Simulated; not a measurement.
Records of electronic-structure calculations.

```xyz
3
Lattice="3.089 0.000 0.000 -1.544 2.675 0.000 0.000 0.000 3.651" Properties=species:S:1:pos:R:3 pbc="T T T" subject="NaN2: relaxing a made-up structure" method="DFT, r2SCAN, plane-wave PAW, files of the set soft_1, scalar-relativistic, no spin, cell and ions relaxed at zero pressure; PAW set soft_1 (and 1 further level or step)" program="unnamed code" settings_of_one_run="cutoff 500 eV, 9×9×7 k-mesh, Fermi-Dirac occupations, smearing width 0.05 eV, PAW set soft 1" cost="2 runs, 10 s in all on 4 threads of Arm Neoverse V2, shared host (the runs of this entry)" notes="This run has no spin polarisation although its electron count is odd. Bands cross the Fermi level, so it is a metal or semimetal at this level. The electron count is odd, which forces that without spin polarisation or a larger cell." space_group_relaxed="P6/mmm" conventional_cell="a = 3.089, b = 3.089, c = 3.651 Å; α = 90.0°, β = 90.0°, γ = 120.0°" volume_per_atom="10.05 Å³ (guess 13.57)"
Na    0.000    0.000    0.000
N     1.544    0.892    1.825
N     0.000    1.783    1.825
```

[Logs are printed without paths, hosts, clocks, repeated set-up lines and the standing remarks that a program may print on its own settings, such as how far it seeks lower states.]

[Hosts, paths, dates, database ids (printed as entryN), source tags and the programs' standing remarks are cut or masked in the printed files.]
